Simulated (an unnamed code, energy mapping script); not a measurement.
# CrTe in the zinc-blende structure: energy mapping under PBE+U (2.45 eV)

How strongly do the moments of CrTe in the zinc-blende structure couple under PBE+U (2.45 eV)? The plan is to run several orders and fit a Heisenberg model.

Main program and level: unnamed code; PBE with U = 2.45 eV on Cr d, ortho-atomic projectors; plane waves, U on orthogonalised atomic orbitals unless named otherwise, collinear spin, no spin–orbit coupling.

## (1) The starting structure

It takes space group F-43m (No. 216, cubic). The conventional cell has a = 6.392 Å, b = 6.392 Å, c = 6.392 Å, α = 90.00°, β = 90.00°, γ = 90.00°. Nearest to Cr lie 4 Te at 2.77 Å. Te has 4 Cr at 2.77 Å nearest. zincblende prototype, lattice guessed from radii. Farther neighbours and most contacts between anions are not listed.

Structure file:

```cif
data_structure
_symmetry_space_group_name_H-M 'F-43m'
_symmetry_Int_Tables_number 216
_cell_length_a 6.3916
_cell_length_b 6.3916
_cell_length_c 6.3916
_cell_angle_alpha 90.000
_cell_angle_beta 90.000
_cell_angle_gamma 90.000
_cell_volume 261.11
loop_
_atom_site_label
_atom_site_type_symbol
_atom_site_symmetry_multiplicity
_atom_site_Wyckoff_symbol
_atom_site_fract_x
_atom_site_fract_y
_atom_site_fract_z
_atom_site_occupancy
Cr1 Cr 4 a 0.00000 0.00000 0.00000 1
Te1 Te 4 d 0.25000 0.25000 0.75000 1
```

This cell was built for the study (zincblende prototype, lattice guessed from radii), not taken from an experiment; the compound need not form in this structure.

The cell was relaxed beforehand in the unnamed code under PBE with U = 4.02 eV on Cr d, ortho-atomic projectors, from parallel moments.

A Hubbard U penalises fractional filling of the shell. It raises the cost of virtual hops to the neighbours, so couplings that rest on such hops usually weaken.

## (2) A first run with parallel moments

One run in the crystal's own cell, under PBEsol with U = 3.85 eV on Cr d, ortho-atomic projectors, shows which elements keep a moment. Transition or f elements with 0.3 μB or more enter the spin model; moments induced on other atoms do not.

input.yaml

```yaml
crystal:
  lattice:
    - [0.0, 3.195802808, 3.195802808]
    - [3.195802808, 0.0, 3.195802808]
    - [3.195802808, 3.195802808, 0.0]
  atoms:
    - { symbol: Cr, position: [0.0, 0.0, 0.0], spin: 3.0 }
    - { symbol: Te, position: [0.25, 0.25, 0.25] }
magnetization:
  spin_polarized: true
kpoints:
  mp_grid: { grid: [7, 7, 7] }
hamiltonian:
  xc: pbesol
  hubbard:
    sites: [{ species: Cr, l: d, u_eff: 3.85 }]
    projectors: ortho-atomic
scf:
  occupations: { method: fermi_dirac, width: 0.05 }
output:
  eigenvalues: true
```

Launch:

```console
dft run input.yaml --threads 4 --pin off --max-ram 8192MiB --backend cpu --events-out ev --progress --plain --runs-dir out
```

Numbers of over 12 decimals in the logs are rounded to 6 here.

What it wrote:

```text
Engine: dft, aarch64-unknown-linux-gnu
Pseudopotentials: kind: paw
Pseudopotential: Cr, paw, valence charge 14, recommended cutoff 420 eV (normal), Cr.paw
Pseudopotential: Te, paw, valence charge 16, recommended cutoff 420 eV (normal), Te.paw
Functional definition: PBEsol
  exchange = pbesol_x
  correlation = pbesol_c
Crystal: 2 atoms, lattice volume = 65.278 Å³
Basis set: ecut = 420 eV, 1243 PW (Γ)
Bands: 21, of which v1, the nominal top of the filled ones, is band 15 counted from 1 (14 counted from 0)
Symmetry: 24 space group operations
Space group: F-43m (ITA 216), of the structure as read, at distance tolerance 4.0e-5 Å
Magnetic group: BNS 216.74 (UNI 1576), of the structure as read, at distance tolerance 4.0e-5 Å
k-points: 20 of 343 (time reversal used)
Non-local potential: Cr, projectors of the file, l = 0: 3, l = 1: 2, l = 2: 3, l = 3: 1
Non-local potential: Te, projectors of the file, l = 0: 2, l = 1: 2, l = 2: 2, l = 3: 2
PAW form: soft (Blöchl's): semilocal exchange-correlation on the pseudo side does not see the compensation charge
PAW frozen core: Cr, regenerated for the run's functional, and the local potential with it (the file was generated under x = pbe(κ = 0.804, μ = 0.219515), c = pbe(β = 0.066725))
PAW frozen core: Te, regenerated for the run's functional, and the local potential with it (the file was generated under x = pbe(κ = 0.804, μ = 0.219515), c = pbe(β = 0.066725))
PAW one-centre angular grid: Cr, 590 points (default); XC on 64 Gauss nodes
PAW one-centre angular grid: Te, 590 points (default); XC on 64 Gauss nodes
Initial density: superposition of atomic densities (chi_scale 0.1, normalization cell)
Starting moments: Σ|m| = 3 μB on 1 of 2 sites
Initial wavefunctions: pseudopotential atomic-orbital guess
Functional: x = pbesol(κ = 0.804, μ = 0.123457), c = pbesol(β = 0.046)
SCF iter   1: F=—  HF=-10248.259481 eV  |F-HF|=—  |Δ(HF+E_count)|=         —  Δρ=4.39e-2 (↑2.56e-2 ↓4.39e-2)  dr2=3.13e0  dr2_m=2.39e-1  M=4.000 μB ∫|m|=4.218 μB  β_m=1.00  ethr=3.10e-3  ⟨swp⟩=5.8  Hψ=4037  notcnv=0
preconditioner: auto → Kerker (q_TF=auto, 2.397 Å⁻¹)  [metal: Δε(μ)=0.081 eV  Ē_g=7.951 eV  σ=0.050 eV  W_gap=0.38  n_scr=14 (ndim 8)  ℏωp=15.9 eV  f_vac=0.060  D(μ)=1.65/eV (n_scr^D=14)]
spin=Collinear: Kerker preconditioning applied to the charge; magnetization (m = ρ↑ − ρ↓) channel mixes plain (no charge-response kernel on spin).
SCF iter   2: F=—  HF=-10248.343625 eV  |F-HF|=—  |Δ(HF+E_count)|=   8.41e-2  Δρ=2.15e-2 (↑9.41e-3 ↓2.15e-2)  dr2=4.63e-1  dr2_m=9.70e-2  M=4.000 μB ∫|m|=4.585 μB  β_m=1.00  ethr=3.10e-3  ⟨swp⟩=2.7  Hψ=1743  notcnv=0  defer=33
[...]
SCF iter  12: F=—  HF=-10248.685790 eV  |F-HF|=—  |Δ(HF+E_count)|=   1.05e-3  Δρ=3.03e-4 (↑3.03e-4 ↓7.29e-5)  dr2=4.83e-5  dr2_m=2.08e-5  M=4.000 μB ∫|m|=4.904 μB  β_m=0.65  ethr=2.05e-8  ⟨swp⟩=2.0  Hψ=1400  notcnv=0  defer=35
SCF iter  13: F=—  HF=-10248.686863 eV  |F-HF|=—  |Δ(HF+E_count)|=   1.07e-3  Δρ=1.90e-4 (↑1.90e-4 ↓6.93e-5)  dr2=2.00e-5  dr2_m=3.20e-6  M=4.000 μB ∫|m|=4.909 μB  β_m=0.56  ethr=2.05e-8  ⟨swp⟩=2.9  Hψ=1589  notcnv=0  defer=35
SCF iter  14: F=—  HF=-10248.686860 eV  |F-HF|=—  |Δ(HF+E_count)|=   3.05e-6  Δρ=5.02e-5 (↑5.02e-5 ↓3.01e-5)  dr2=3.50e-6  dr2_m=5.97e-7  M=4.000 μB ∫|m|=4.910 μB  β_m=0.67  ethr=2.05e-8  ⟨swp⟩=2.0  Hψ=1409  notcnv=0  defer=35
SCF iter  15: F=—  HF=-10248.686860 eV  |F-HF|=—  |Δ(HF+E_count)|=   6.29e-8  Δρ=1.52e-5 (↑1.52e-5 ↓1.24e-5)  dr2=2.92e-7  dr2_m=1.97e-8  M=4.000 μB ∫|m|=4.909 μB  β_m=0.83  ethr=1.17e-8  ⟨swp⟩=2.0  Hψ=970  notcnv=0  defer=35
SCF iter  16: F=-10248.686860 eV  HF=-10248.686860 eV  |F-HF|=1.79e-9  |Δ(HF+E_count)|=   1.45e-7  Δρ=7.20e-6 (↑7.20e-6 ↓4.19e-6)  dr2=6.54e-8  dr2_m=3.32e-9  M=4.000 μB ∫|m|=4.910 μB  ethr=3.33e-10  ⟨swp⟩=5.8  Hψ=2682  notcnv=0
SCF 1 converged in 16 iterations: F = -10248.686860 eV  dr2 = 6.54e-8
[...]
SCF converged after 16 iterations
Magnetization: 4.0000 μB (17.0000 up, 13.0000 down)
Absolute magnetization: 4.9133 μB (∫|ρ↑−ρ↓|, with the PAW one-centre terms)
Spin contamination: 0.3856 ħ² per cell (⟨S²⟩ above its minimum at these occupations)
Per-site moments (μB) at R_I (Å): [(3.954738, 1.141654), (-0.323484, 1.141654)]
Free energy (F): -10248.686860 eV
Harris-Foulkes:  -10248.686860 eV  (|F-HF|=1.79e-9)
Internal energy: -10248.675970 eV  (E = F + TS)
E sigma→0 (E₀):  -10248.681415 eV
Entropy (-TS):   -0.010891 eV (-5.445 meV/atom)
Fermi energy:    6.159310 eV
--- Per-component energies (eV) ---
  E_band       = -603.066775
  E_kinetic    = 521.821736
  E_local      = -3601.384416  (includes V_loc(G=0)·N_el)
  E_nonlocal   = -218.623298
  E_hartree    = 1804.514133
  E_xc         = -258.135873
  E_vxc        = -276.631807  (∫ρ·V_xc dr)
  E_hubbard    = 0.997963  (on-site DFT+U / exact-exchange correction)
  E_vhub       = -7.349170  (the Hubbard potential's part of the band-sum identity)
  E_paw        = -5759.297791  (= ΣΔE_a)
  E_vpaw       = -629.931045  (= ΣTr[D̂ρ^β])
  E_aug_tail   = 0.000177  (compensation charges beyond the density's cutoff)
  E_ewald      = -2739.103415
  E_core_change = 0.534815  (= ΣΔE_core)
  E_smearing   = -0.010891  (= −TS)
  E_closure    = 0.000000  (closes the sum)
  Σ components = -10248.686860   (vs F -10248.686860, Δ=0.00e0)
--- Band table (eV; the first three rows and the last of 40) ---
  k-point 0 ↑: bands = [... 11 lower, 2.9641, 2.9641, 3.8903, 3.8903, 7.9043, 7.9043, 7.9043, 8.1655, ... 2 higher]
  k-point 1 ↑: bands = [... 11 lower, 3.0024, 3.0024, 3.8860, 3.8860, 6.6978, 7.6679, 7.6679, 9.0621, ... 2 higher]
  k-point 2 ↑: bands = [... 11 lower, 3.0643, 3.0643, 3.9244, 3.9244, 5.4106, 7.1941, 7.1941, 9.4214, ... 2 higher]
  k-point 19 ↓: bands = [... 11 lower, 3.6834, 4.4549, 9.5951, 10.4361, 10.8304, 11.1805, 11.5297, 12.6938, ... 2 higher]
Occupation matrices written to <dir>
```

It took 2.5 s on 4 threads of Arm Neoverse V2, shared host; peak memory 0.38 GiB; 8.6 s of CPU time.

Spin moment in the sphere by atom:

| atom | spin moment in the sphere (μB) |
| --- | --- |
| Cr1 | 3.95 |
| Te2 | -0.32 |

The run ends ferromagnetic; Cr carries the moments.

## (3) Seed run in the crystal's own cell

A corrected shell can settle in several orbital fillings. One parallel run, with an occupation width a fifth wider than the orders use, therefore is to supply the occupation matrices. All orders start from them.

input.yaml, the sections that differ from step 2:

```yaml
kpoints:
  mp_grid: { grid: [10, 10, 10] }
hamiltonian:
  xc: pbe
  hubbard:
    sites: [{ species: Cr, l: d, u_eff: 2.45 }]
    projectors: ortho-atomic
scf:
  occupations: { method: fermi_dirac, width: 0.036 }
# crystal, magnetization, output: as in step 2
```

What it wrote:

```text
[...]
Crystal: 2 atoms, lattice volume = 65.278 Å³
Basis set: ecut = 420 eV, 1243 PW (Γ)
Bands: 21, of which v1, the nominal top of the filled ones, is band 15 counted from 1 (14 counted from 0)
Symmetry: 24 space group operations
[...]
k-points: 47 of 1000 (time reversal used)
[...]
Starting moments: Σ|m| = 3 μB on 1 of 2 sites
[...]
SCF iter   1: F=—  HF=-10356.269898 eV  |F-HF|=—  |Δ(HF+E_count)|=         —  Δρ=4.26e-2 (↑2.55e-2 ↓4.26e-2)  dr2=3.15e0  dr2_m=2.18e-1  M=4.000 μB ∫|m|=4.156 μB  β_m=1.00  ethr=3.10e-3  ⟨swp⟩=5.9  Hψ=9614  notcnv=0
[...]
SCF iter  12: F=—  HF=-10356.515632 eV  |F-HF|=—  |Δ(HF+E_count)|=   7.56e-4  Δρ=1.58e-4 (↑1.58e-4 ↓1.70e-5)  dr2=1.78e-5  dr2_m=4.34e-6  M=4.000 μB ∫|m|=4.760 μB  β_m=0.30  ethr=1.62e-8  ⟨swp⟩=2.0  Hψ=3289  notcnv=0  defer=98
[...]
spin-set hold released at iteration 12 (settled: charge residual and site-moment steps within their bounds): the magnetisation degrees of freedom join the quasi-Newton model from the next iteration; the mixer history was flushed
SCF iter  13: F=—  HF=-10356.516056 eV  |F-HF|=—  |Δ(HF+E_count)|=   4.25e-4  Δρ=1.45e-4 (↑1.45e-4 ↓3.54e-5)  dr2=1.27e-5  dr2_m=4.65e-6  M=4.000 μB ∫|m|=4.761 μB  β_m=0.65  ethr=1.62e-8  ⟨swp⟩=2.0  Hψ=2564  notcnv=0  defer=98
[...]
SCF iter  17: F=-10356.516484 eV  HF=-10356.516484 eV  |F-HF|=4.66e-8  |Δ(HF+E_count)|=   3.31e-8  Δρ=8.02e-6 (↑8.02e-6 ↓2.17e-6)  dr2=5.23e-8  dr2_m=6.34e-9  M=4.000 μB ∫|m|=4.764 μB  ethr=3.33e-10  ⟨swp⟩=1.0  Hψ=4485  notcnv=0
SCF 1 converged in 17 iterations: F = -10356.516484 eV  dr2 = 5.23e-8
[...]
the search or the solves at the SCF's close seem to have found levels that the self-consistency loop had missed (the run counts 1). By its estimate they hold under 1e-12 electrons; where the run keeps them, the occupations were computed again with them
SCF converged after 17 iterations
Magnetization: 4.0000 μB (17.0000 up, 13.0000 down)
Absolute magnetization: 4.7678 μB (∫|ρ↑−ρ↓|, with the PAW one-centre terms)
[...]
Per-site moments (μB) at R_I (Å): [(3.886394, 1.141654), (-0.272442, 1.141654)]
Free energy (F): -10356.516484 eV
[...]
Internal energy: -10356.511649 eV  (E = F + TS)
E sigma→0 (E₀):  -10356.514066 eV
Entropy (-TS):   -0.004835 eV (-2.417 meV/atom)
Fermi energy:    6.487923 eV
[...]
--- Band table (eV; the first three rows and the last of 94) ---
  k-point 0 ↑: bands = [... 11 lower, 3.4680, 3.4680, 4.5527, 4.5527, 8.1621, 8.1621, 8.1621, 8.3982, ... 2 higher]
  k-point 1 ↑: bands = [... 11 lower, 3.4863, 3.4863, 4.5493, 4.5493, 7.3960, 8.0411, 8.0411, 9.0370, ... 2 higher]
  k-point 2 ↑: bands = [... 11 lower, 3.5291, 3.5291, 4.5530, 4.5530, 6.5120, 7.7513, 7.7513, 9.4966, ... 2 higher]
  k-point 46 ↓: bands = [... 11 lower, 3.9572, 4.4281, 9.1021, 9.8597, 10.3838, 10.4678, 10.9008, 12.6456, ... 2 higher]
Occupation matrices written to <dir>
```

It took 6.2 s on 4 threads; peak memory 0.47 GiB.

Numbers from this step:

```
final state                       : ferromagnetic
electrons in the corrected shells : 4.837 e
largest moment                    : 3.886 μB
```

## (4) Run 1 (parallel; cell A, 4 atoms)

The parallel order is the zero of energy for this cell and mesh.

input.yaml

```yaml
crystal:
  lattice:
    - [0.0, -3.195802808, -3.195802808]
    - [-3.195802808, 0.0, -3.195802808]
    - [3.195802808, 3.195802808, -6.391605616]
  atoms:
    - { symbol: Cr, position: [0.5, 0.5, 0.5], spin: 3.0 }
    - { symbol: Cr, position: [0.0, 0.0, 0.0], spin: 3.0 }
    - { symbol: Te, position: [0.125, 0.125, 0.625] }
    - { symbol: Te, position: [0.625, 0.625, 0.125] }
magnetization:
  spin_polarized: true
kpoints:
  mp_grid: { grid: [9, 9, 9] }
hamiltonian:
  xc: pbe
  hubbard:
    sites:
      - { species: Cr, l: d, u_eff: 2.45 }
      - { site: 0, l: d, u_eff: 2.45, starting_ns: [{ spin: up, occupation_matrix: cr1_major }, { spin: down, occupation_matrix: cr1_minor }] }
      - { site: 1, l: d, u_eff: 2.45, starting_ns: [{ spin: up, occupation_matrix: cr1_major }, { spin: down, occupation_matrix: cr1_minor }] }
    projectors: ortho-atomic
    occupation_matrices:
      cr1_major:
        matrix:
          - [0.971, 0.0, 0.0, 0.0, 0.0]
          - [0.0, 0.881, 0.0, 0.0, 0.0]
          - [0.0, 0.0, 0.881, 0.0, 0.0]
          - [0.0, 0.0, 0.0, 0.971, 0.0]
          - [0.0, 0.0, 0.0, 0.0, 0.881]
      cr1_minor:
        matrix:
          - [0.026, 0.0, 0.0, 0.0, 0.0]
          - [0.0, 0.067, 0.0, 0.0, 0.0]
          - [0.0, 0.0, 0.067, 0.0, 0.0]
          - [0.0, 0.0, 0.0, 0.026, 0.0]
          - [0.0, 0.0, 0.0, 0.0, 0.067]
scf:
  occupations: { method: fermi_dirac, width: 0.03 }
output:
  eigenvalues: true
  write_density: true
  write_potential: true
  elf: true
  volumetric_format: npy
```

What it wrote:

```text
[...]
Crystal: 4 atoms, lattice volume = 130.557 Å³
Basis set: ecut = 420 eV, 2503 PW (Γ)
Bands: 40, of which v1, the nominal top of the filled ones, is band 30 counted from 1 (29 counted from 0)
Symmetry: 12 space group operations
[...]
k-points: 85 of 729 (time reversal used)
[...]
Starting moments: Σ|m| = 6 μB on 2 of 4 sites
[...]
SCF iter   1: F=—  HF=-20712.855317 eV  |F-HF|=—  |Δ(HF+E_count)|=         —  Δρ=4.34e-2 (↑2.37e-2 ↓4.34e-2)  dr2=5.90e0  dr2_m=4.94e-1  M=8.000 μB ∫|m|=8.411 μB  β_m=1.00  ethr=3.10e-3  ⟨swp⟩=6.7  Hψ=26984  notcnv=0
[...]
SCF iter  16: F=-20713.031483 eV  HF=-20713.031483 eV  |F-HF|=3.37e-8  |Δ(HF+E_count)|=   1.03e-9  Δρ=4.33e-6 (↑2.18e-6 ↓4.33e-6)  dr2=2.95e-8  dr2_m=7.21e-9  M=8.000 μB ∫|m|=9.527 μB  ethr=1.67e-10  ⟨swp⟩=5.4  Hψ=21556  notcnv=0
SCF 1 converged in 16 iterations: F = -20713.031483 eV  dr2 = 2.95e-8
[...]
SCF converged after 16 iterations
Magnetization: 8.0000 μB (34.0000 up, 26.0000 down)
Absolute magnetization: 9.5339 μB (∫|ρ↑−ρ↓|, with the PAW one-centre terms)
[...]
Per-site moments (μB) at R_I (Å): [(3.885936, 1.141654), (3.885936, 1.141654), (-0.272078, 1.141654), (-0.272078, 1.141654)]
Free energy (F): -20713.031483 eV
[...]
Internal energy: -20713.025246 eV  (E = F + TS)
E sigma→0 (E₀):  -20713.028365 eV
Entropy (-TS):   -0.006237 eV (-1.559 meV/atom)
Fermi energy:    6.499142 eV
[...]
--- Specified on-site occupations, and those of the state reported ---
  electrons in the specified blocks: 9.6760 specified, 9.6734 found
  site 0 (l=d) ↑: largest change of an orbital's occupation 0.0015; electrons 4.5850 specified, 4.5843 found; spectral distance 0.0027
[...]
site 0 (l=d) ↓: largest change of an orbital's occupation 0.0003; electrons 0.2530 specified, 0.2524 found; spectral distance 0.0005
[...]
--- Band table (eV; the first three rows and the last of 170) ---
  k-point 0 ↑: bands = [... 26 lower, 4.5490, 4.5490, 4.6816, 4.6816, 5.0559, 7.0555, 7.0555, 8.1611, ... 6 higher]
  k-point 1 ↑: bands = [... 26 lower, 4.5478, 4.5478, 4.6704, 4.6704, 5.1116, 7.0880, 7.0880, 7.7865, ... 6 higher]
  k-point 2 ↑: bands = [... 26 lower, 4.5454, 4.5454, 4.6416, 4.6416, 5.2763, 7.1807, 7.1807, 7.2956, ... 6 higher]
  k-point 84 ↓: bands = [... 26 lower, 9.3011, 9.3063, 9.9142, 9.9245, 10.1408, 10.2059, 10.6632, 10.6782, ... 6 higher]
Occupation matrices written to <dir>
```

Run time: 39 s. Hardware: 4 threads; peak memory 0.94 GiB; 2.5 min of CPU time.

Spin moment in the sphere by atom:

| atom | spin moment in the sphere (μB) |
| --- | --- |
| Cr1 | 3.89 |
| Cr2 | 3.89 |
| Te3 | -0.27 |
| Te4 | -0.27 |

The run ends ferromagnetic.

Spin density in the ac plane at fractional y = 0.000, with atoms of Cr within 0.2 Å of it.

Values in e/Å³, 24 rows by 14 columns, each cell a mean:
```
3.9 2.5 0.8 0.2 0.1 0.0 0.0 0.0 0.0 0.0 0.1 0.2 0.8 2.3
1.4 1.1 0.5 0.2 0.1 0.0 0.0 0.0 0.0 0.0 0.0 0.1 0.3 0.8
0.3 0.3 0.2 0.1 0.0 0.0 0.0 0.0 0.0 0.0 0.0 0.0 0.1 0.2
0.1 0.1 0.1 0.0 0.0 0.0 0.0 0.0 0.0 0.0 0.0 0.0 0.0 0.0
0.0 0.0 0.0 0.0 0.0 0.0 0.0 0.0 0.0 0.0 0.0 0.0 0.0 0.0
0.0 0.0 0.0 0.0 0.0 0.0 0.0 0.0 0.0 0.0 0.0 0.0 0.0 0.0
0.0 0.0 0.0 0.0 0.0 0.0 0.0 0.0 0.0 0.0 0.0 0.0 0.0 0.0
0.0 0.0 0.0 0.0 0.0 0.0 0.0 0.0 0.0 0.0 0.0 0.0 0.0 0.0
0.0 0.0 0.0 0.0 0.0 0.0 0.0 0.0 0.0 0.0 0.0 0.0 0.0 0.0
0.0 0.0 0.0 0.0 0.0 0.0 0.0 0.0 0.0 0.0 0.0 0.0 0.0 0.0
0.0 0.0 0.0 0.0 0.0 0.0 0.0 0.0 0.0 0.0 0.0 0.0 0.0 0.0
0.0 0.0 0.0 0.0 0.0 0.0 0.0 0.0 0.0 0.0 0.0 0.0 0.0 0.0
0.0 0.0 0.0 0.0 0.0 0.0 0.0 0.0 0.0 0.0 0.0 0.0 0.0 0.0
0.0 0.0 0.0 0.0 0.0 0.0 0.0 0.0 0.0 0.0 0.0 0.0 0.0 0.0
0.0 0.0 0.0 0.0 0.0 0.0 0.0 0.0 0.0 0.0 0.0 0.0 0.0 0.0
0.0 0.0 0.0 0.0 0.0 0.0 0.0 0.0 0.0 0.0 0.0 0.0 0.0 0.0
0.0 0.0 0.0 0.0 0.0 0.0 0.0 0.0 0.0 0.0 0.0 0.0 0.0 0.0
0.0 0.0 0.0 0.0 0.0 0.0 0.0 0.0 0.0 0.0 0.0 0.0 0.0 0.0
0.0 0.0 0.0 0.0 0.0 0.0 0.0 0.0 0.0 0.0 0.0 0.0 0.0 0.0
0.1 0.0 0.0 0.0 0.0 0.0 0.0 0.0 0.0 0.0 0.0 0.0 0.1 0.1
0.1 0.1 0.0 0.0 0.0 0.0 0.0 0.0 0.0 0.0 0.0 0.1 0.2 0.2
0.7 0.3 0.1 0.0 0.0 0.0 0.0 0.0 0.0 0.0 0.1 0.2 0.5 0.8
2.5 1.2 0.3 0.1 0.0 0.0 0.0 0.0 0.0 0.0 0.1 0.3 1.2 2.4
5.1 2.5 0.7 0.1 0.0 0.0 0.0 0.0 0.0 0.0 0.1 0.3 1.4 3.9
```
Columns run along a (4.5 Å), rows up along c (7.8 Å). Atoms in or near the plane, at fractional coordinates: Cr at (0.00, 0.00).

ELF in the ac plane at fractional y = 0.000, with atoms of Cr within 0.2 Å of it. It is the smooth field of the valence electrons, not physical close to the nuclei.

Ten even steps from '_' (0.02) to '@' (0.93), each cell a mean:
```
@@%%++....--======--....++%%
****==....::::::::::....::++
::::..........____..........
--------::..__________..::--
********++--..________::==**
**********++--..______--++##
++======++**++::____..==****
==--..::==++**==..__..--****
++--....--++**++::____--****
++==::::--++****--..__::++**
**++++==++++****--..__..--**
**************++--..____::==
==++********++==::..____..::
..--========--::..__________
____..........______________
____________________________
____________________________
______..........____________
......::--------::..........
....::--==++++==--::........
....::==++******++--........
==::..--++********==..::==++
%%**::::==********==..::**%%
@@%%==..::++****++==..::##@@
```
Columns run along a (4.5 Å), rows up along c (7.8 Å). Atoms in or near the plane, at fractional coordinates: Cr at (0.00, 0.00).

(Continued in part 2 of 3.)

[Logs and program files are shortened in this print: banners, set-up blocks, solver, clock and traceback lines can be left out without a mark of their own.]

[Logs are printed without paths, hosts, clocks, repeated set-up lines and the standing remarks that a program may print on its own settings, such as how far it seeks lower states.]

[Hosts, paths, dates, database ids (printed as entryN), source tags and the programs' standing remarks are cut or masked in the printed files.]

[Where a cell is said to come from a database of computed structures, the database is the Materials Project.]
